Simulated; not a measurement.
# Simulated STM of Ni(100)-(2x1)-Cl, hollow site, part 3 of 3

Aim: Tersoff-Hamann images and vacuum spectra of Ni(100)-(2x1)-Cl, hollow site.

Plane-wave DFT, LDA, built-in PAW (the session's first sound run).

So far, work function, upper face (eV): step 2 (relaxation) 4.68; step 3 (band densities for the images) 4.69.

## 4. The same run with other settings

Level of this step: plane-wave DFT, LDA, built-in PAW; Tersoff-Hamann images.

A run with a changed input: it repeats the earlier run that gave the images with kpoints.mp_grid.grid from [12, 24, 1] to [3, 6, 1]; its output block differs too.

Input file input.yaml:

```yaml
crystal:
  lattice:
    - [4.9780317396, 0.0, 0.0]
    - [0.0, 2.4890158698, 0.0]
    - [0.0, 0.0, 23.7680537625]
  atoms:
    - { symbol: Ni, position: [0.25, 0.5, 0.3576228868], spin: 0.7 }
    - { symbol: Ni, position: [0.75, 0.5, 0.3576228868], spin: 0.7 }
    - { symbol: Ni, position: [0.0, 0.0, 0.431671861], spin: 0.7 }
    - { symbol: Ni, position: [0.5, 0.0, 0.431671861], spin: 0.7 }
    - { symbol: Ni, position: [0.25, 0.5, 0.4996660083], spin: 0.7 }
    - { symbol: Ni, position: [0.75, 0.5, 0.5024679209], spin: 0.7 }
    - { symbol: Ni, position: [-0.0042098181, 0.0, 0.5710327934], spin: 0.7 }
    - { symbol: Ni, position: [0.5042098181, 0.0, 0.5710327934], spin: 0.7 }
    - { symbol: Cl, position: [0.25, 0.5, 0.6331345956] }
magnetization:
  spin_polarized: true
kpoints:
  mp_grid: { grid: [3, 6, 1] }
hamiltonian:
  xc: lda
scf:
  occupations: { method: fermi_dirac, width: 0.05 }
  convergence: { dr2_threshold: 1.0e-09 }
  n_extra_bands: 20
efield:
  axis: 3
  dipole_correction: true
  ramp_position: 0.97
  ramp_width: 0.06
output:
  band_densities: [{ e_range: [-1.0, 0] }, { e_range: [0, 1.0] }]
  write_potential: true
  write_density: true
  volumetric_format: npy
```

On the command line:

```console
$ dft run input.yaml --threads 4 --pin off --max-ram 6144MiB --backend cpu --events-out ev --progress --plain --runs-dir out
```

Numbers of over 12 decimals in the logs are rounded to 6 here.

Log:

```text
[...]
Crystal: 9 atoms, lattice volume = 294.496 Å³
Basis set: ecut = 420 eV, 5759 PW (Γ)
Bands: 96, of which v1, the nominal top of the filled ones, is band 76 counted from 1 (75 counted from 0)
Symmetry: 4 space group operations
k-points: 8 of 18
[...]
Starting moments: Σ|m| = 5.6 μB on 8 of 9 sites
[...]
SCF iter   1: F=—  HF=-47219.483210 eV  |F-HF|=—  |Δ(HF+E_count)|=         —  Δρ=3.01e-2 (↑1.63e-2 ↓3.01e-2)  dr2=2.01e1  dr2_m=4.21e-1  M=5.769 μB ∫|m|=6.037 μB  β_m=1.00  ethr=3.10e-3  p=0.000 e·Å  D=8.04e-7 V/Å  ΔV_dip=-0.00 eV  dr2_dipole=2.53e0  V_vac-E_F(+/−)=7.15/7.15 eV  ⟨swp⟩=11.4  Hψ=8939  notcnv=0  defer=66
[...]
SCF iter  21: F=-47227.859000 eV  HF=-47227.859000 eV  |F-HF|=4.95e-10  |Δ(HF+E_count)|=  2.69e-10  Δρ=6.49e-8 (↑1.79e-8 ↓6.49e-8)  dr2=4.80e-11  dr2_m=1.60e-12  M=4.687 μB ∫|m|=5.256 μB  ethr=1.00e-12  p=0.035 e·Å  D=2.18e-2 V/Å  ΔV_dip=-0.52 eV  dr2_dipole=9.86e-12  V_vac-E_F(+/−)=4.72/5.24 eV  ⟨swp⟩=1.1  Hψ=3155  notcnv=0
SCF 1 converged in 21 iterations: F = -47227.859000 eV  dr2 = 4.80e-11
[...]
SCF converged after 21 iterations
an eigenvalue changed by more than its tolerance at an iteration that met the thresholds in force, so the SCF went on 1 time: the last check found none over its tolerance
Magnetization: 4.6867 μB (77.8434 up, 73.1566 down)
Absolute magnetization: 5.2615 μB (∫|ρ↑−ρ↓|, with the PAW one-centre terms)
[...]
Per-site moments (μB) at R_I (Å): [(0.731248, 1.026719), (0.691171, 1.026719), (0.638516, 0.985637), (0.638516, 0.985637), (0.673779, 0.985637), (0.556222, 0.984973), (0.478581, 0.952231), (0.478581, 0.952231), (0.045047, 0.952231)]
Free energy (F): -47227.859000 eV
[...]
Internal energy: -47227.755760 eV  (E = F + TS)
E sigma→0 (E₀):  -47227.807380 eV
Entropy (-TS):   -0.103240 eV (-11.471 meV/atom)
Fermi energy:    2.536043 eV
Dipole field:    D = 0.021815 V/Å  (p = 0.035503 e·Å, saw-weighted, corrected)
Work function:   Φ+ = 4.7213 eV   Φ− = 5.2398 eV
[...]
--- Band table (eV; the first three rows and the last of 16) ---
  k-point 0 ↑: bands = [... 72 lower, 1.8749, 1.9408, 1.9811, 2.0584, 2.0687, 2.0836, 2.7754, 3.1183, ... 16 higher]
  k-point 1 ↑: bands = [... 72 lower, 1.7795, 1.8774, 1.9704, 2.0625, 2.1075, 2.1731, 2.6156, 3.8529, ... 16 higher]
  k-point 2 ↑: bands = [... 72 lower, 1.9739, 2.0358, 2.0648, 2.0832, 2.1910, 2.2529, 3.8351, 5.0464, ... 16 higher]
  k-point 7 ↓: bands = [... 72 lower, 2.7063, 2.7208, 2.7929, 2.9715, 4.3236, 4.5393, 4.8481, 5.1862, ... 16 higher]
--- Band densities, each state counted as filled ---
  window                                       electrons  max residual (eV)  cut levels
  e_range: [-1, 0]                 10.000000 + 11.833333             1.4e-6           0
  e_range: [0, 1]                    1.555556 + 5.500000             4.8e-5           0
```

The job ended after 30 s (4 threads of Arm Neoverse V2, shared host; peak memory 1.1 GiB).

```csv
quantity,this run,earlier run,difference
"work function, upper face (eV)",4.721,4.691,0.030
"work function, lower face (eV)",5.240,5.268,-0.029
dipole along the normal (e·Å),0.03550,0.03955,-0.0040
total moment (μB),4.687,4.882,-0.20
decay constant at -1 V (Å⁻¹),1.333,1.326,0.0066
"corrugation at -1 V, setpoint from 3 Å (Å)",0.8959,0.8377,0.058
"corrugation at -1 V, setpoint from 3 Å, polarised tip (Å)",0.9430,0.8558,0.087
decay constant at +1 V (Å⁻¹),1.204,1.183,0.021
"corrugation at +1 V, setpoint from 3 Å (Å)",0.8182,0.7905,0.028
```

What moves beyond 0.01 in its unit (for the dipole 0.5 % and 5e-5 e·Å, for corrugations under 0.1 Å a tenth of their size): dipole along the normal (-0.00405 e·Å), total moment (-0.195 μB), corrugation at -1 V, setpoint from 3 Å, polarised tip (+0.0872 Å), corrugation at -1 V, setpoint from 3 Å (+0.0582 Å) and work function, upper face (+0.0304 eV), among others.

The change shows in the results, which are not taken further.

## 5. A changed input

An input spoilt on purpose, to show how the run answers: it repeats the earlier run that gave the images with kpoints.mp_grid.grid from [12, 24, 1] to [1, 1, 1], and scf.max_iter set to 100; its output block differs too.

input.yaml: that of step 4 with these lines changed.

```diff
@@ -18,3 +18,3 @@
 kpoints:
-  mp_grid: { grid: [3, 6, 1] }
+  mp_grid: { grid: [1, 1, 1] }
 hamiltonian:
@@ -25,2 +25,3 @@
   n_extra_bands: 20
+  max_iter: 100
 efield:
```

Log:

```text
[...]
Crystal: 9 atoms, lattice volume = 294.496 Å³
Basis set: ecut = 420 eV, 5759 PW (Γ)
Bands: 96, of which v1, the nominal top of the filled ones, is band 76 counted from 1 (75 counted from 0)
Symmetry: 4 space group operations
k-points: 1
[...]
Starting moments: Σ|m| = 5.6 μB on 8 of 9 sites
[...]
SCF iter   1: F=—  HF=-47232.277427 eV  |F-HF|=—  |Δ(HF+E_count)|=         —  Δρ=7.36e-2 (↑5.30e-2 ↓7.36e-2)  dr2=5.85e1  dr2_m=8.20e0  M=9.429 μB ∫|m|=9.668 μB  β_m=0.44  ethr=3.10e-3  p=0.000 e·Å  D=8.04e-7 V/Å  ΔV_dip=-0.00 eV  dr2_dipole=7.38e0  V_vac-E_F(+/−)=7.48/7.48 eV  ⟨swp⟩=8.0  Hψ=912  notcnv=0  defer=6
[...]
SCF iter  25: F=-47233.230717 eV  HF=-47233.230717 eV  |F-HF|=6.55e-11  |Δ(HF+E_count)|=  2.40e-10  Δρ=9.97e-8 (↑2.48e-8 ↓9.97e-8)  dr2=4.46e-11  dr2_m=4.74e-12  M=5.147 μB ∫|m|=6.433 μB  ethr=1.00e-12  p=0.096 e·Å  D=5.92e-2 V/Å  ΔV_dip=-1.41 eV  dr2_dipole=4.52e-13  V_vac-E_F(+/−)=4.62/6.03 eV  ⟨swp⟩=1.0  Hψ=392  notcnv=0
SCF 1 converged in 25 iterations: F = -47233.230717 eV  dr2 = 4.46e-11
[...]
SCF converged after 25 iterations
[...]
Magnetization: 5.1468 μB (78.0734 up, 72.9266 down)
Absolute magnetization: 6.4366 μB (∫|ρ↑−ρ↓|, with the PAW one-centre terms)
[...]
Per-site moments (μB) at R_I (Å): [(0.962552, 1.026719), (0.977662, 1.026719), (0.883464, 0.985637), (0.883464, 0.985637), (0.900701, 0.985637), (0.736828, 0.984973), (0.189654, 0.952231), (0.189654, 0.952231), (-0.234474, 0.952231)]
Free energy (F): -47233.230717 eV
[...]
Internal energy: -47233.080822 eV  (E = F + TS)
E sigma→0 (E₀):  -47233.155770 eV
Entropy (-TS):   -0.149894 eV (-16.655 meV/atom)
Fermi energy:    2.373127 eV
Dipole field:    D = 0.059244 V/Å  (p = 0.096418 e·Å, saw-weighted, corrected)
Work function:   Φ+ = 4.6196 eV   Φ− = 6.0278 eV
[...]
--- Band table (eV) ---
  k-point 0 ↑: bands = [... 72 lower, 1.3892, 1.4350, 1.6476, 1.7313, 1.7369, 1.8873, 2.5030, 2.6511, ... 16 higher]
  k-point 0 ↓: bands = [... 72 lower, 2.3836, 2.3963, 2.4143, 2.5576, 2.6731, 2.7147, 2.7320, 2.8831, ... 16 higher]
--- Band densities, each state counted as filled ---
  window                                       electrons  max residual (eV)  cut levels
  e_range: [-1, 0]                  6.000000 + 10.000000             1.1e-6           0
  e_range: [0, 1]                    5.000000 + 9.000000             1.2e-5           0
```

The job ended after 4 s (4 threads; peak memory 0.47 GiB).

| quantity | this run | earlier run | difference |
| --- | --- | --- | --- |
| work function, upper face (eV) | 4.620 | 4.691 | -0.071 |
| work function, lower face (eV) | 6.028 | 5.268 | 0.76 |
| dipole along the normal (e·Å) | 0.09642 | 0.03955 | 0.057 |
| total moment (μB) | 5.147 | 4.882 | 0.26 |
| decay constant at -1 V (Å⁻¹) | 1.176 | 1.326 | -0.15 |
| corrugation at -1 V, setpoint from 3 Å (Å) | 1.310 | 0.8377 | 0.47 |
| corrugation at -1 V, setpoint from 3 Å, polarised tip (Å) | 1.034 | 0.8558 | 0.18 |
| decay constant at +1 V (Å⁻¹) | 1.173 | 1.183 | -0.010 |
| corrugation at +1 V, setpoint from 3 Å (Å) | 0.8091 | 0.7905 | 0.019 |

What moves beyond 0.01 in its unit (for the dipole 0.5 % and 5e-5 e·Å, for corrugations under 0.1 Å a tenth of their size): dipole along the normal (+0.0569 e·Å), work function, lower face (+0.759 eV), corrugation at -1 V, setpoint from 3 Å (+0.472 Å), corrugation at -1 V, setpoint from 3 Å, polarised tip (+0.178 Å) and decay constant at -1 V (-0.15 Å⁻¹), among others.

The fault (one k-point for a small cell) shows in the results, which are not taken further.

## 6. Outcome

```
work function                                                         : 4.69 eV
filled states, sample bias -0.3 V, setpoint the mean density at 3 Å   : corrugation 0.89 Å, highest over Cl
filled states, sample bias -0.3 V, setpoint the mean density at 4.5 Å : corrugation 0.46 Å, highest over Cl
filled states, sample bias -1 V, setpoint the mean density at 3 Å     : corrugation 0.84 Å, highest over Cl
filled states, sample bias -1 V, setpoint the mean density at 4.5 Å   : corrugation 0.47 Å, highest over Cl
filled states, sample bias -2 V, setpoint the mean density at 3 Å     : corrugation 0.74 Å, highest over Cl
filled states, sample bias -2 V, setpoint the mean density at 4.5 Å   : corrugation 0.47 Å, highest over Cl
empty states, sample bias +0.3 V, setpoint the mean density at 3 Å    : corrugation 0.92 Å, highest over Cl
empty states, sample bias +0.3 V, setpoint the mean density at 4.5 Å  : corrugation 0.46 Å, highest over Cl
empty states, sample bias +1 V, setpoint the mean density at 3 Å      : corrugation 0.79 Å, highest over Cl
empty states, sample bias +1 V, setpoint the mean density at 4.5 Å    : corrugation 0.42 Å, highest over Cl
empty states, sample bias +2 V, setpoint the mean density at 3 Å      : corrugation 0.78 Å, highest over Cl
empty states, sample bias +2 V, setpoint the mean density at 4.5 Å    : corrugation 0.46 Å, highest over Cl
```

In words: The bright spots lie over Cl in the filled states and over Cl in the empty states, with corrugations from 0.42 to 0.92 Å. Between 3 and 5 Å the density falls as exp(−2κz) with κ from 1.10 to 1.36 Å⁻¹, so the current drops by a factor of 9.1 to 15 per ångström. A spin-polarised tip changes the corrugation; over all biases run the largest change is from 0.89 to 0.95 Å. The Tersoff-Hamann model takes an s-wave tip and leaves out forces between tip and sample. The in-plane cell was held at the value typed in, not relaxed. The magnetic order is the one reached from the typed start; other orders were not compared.

[Logs are printed without paths, hosts, clocks, repeated set-up lines and the standing remarks that a program may print on its own settings, such as how far it seeks lower states.]

[Hosts, paths, dates, database ids (printed as entryN), source tags and the programs' standing remarks are cut or masked in the printed files.]
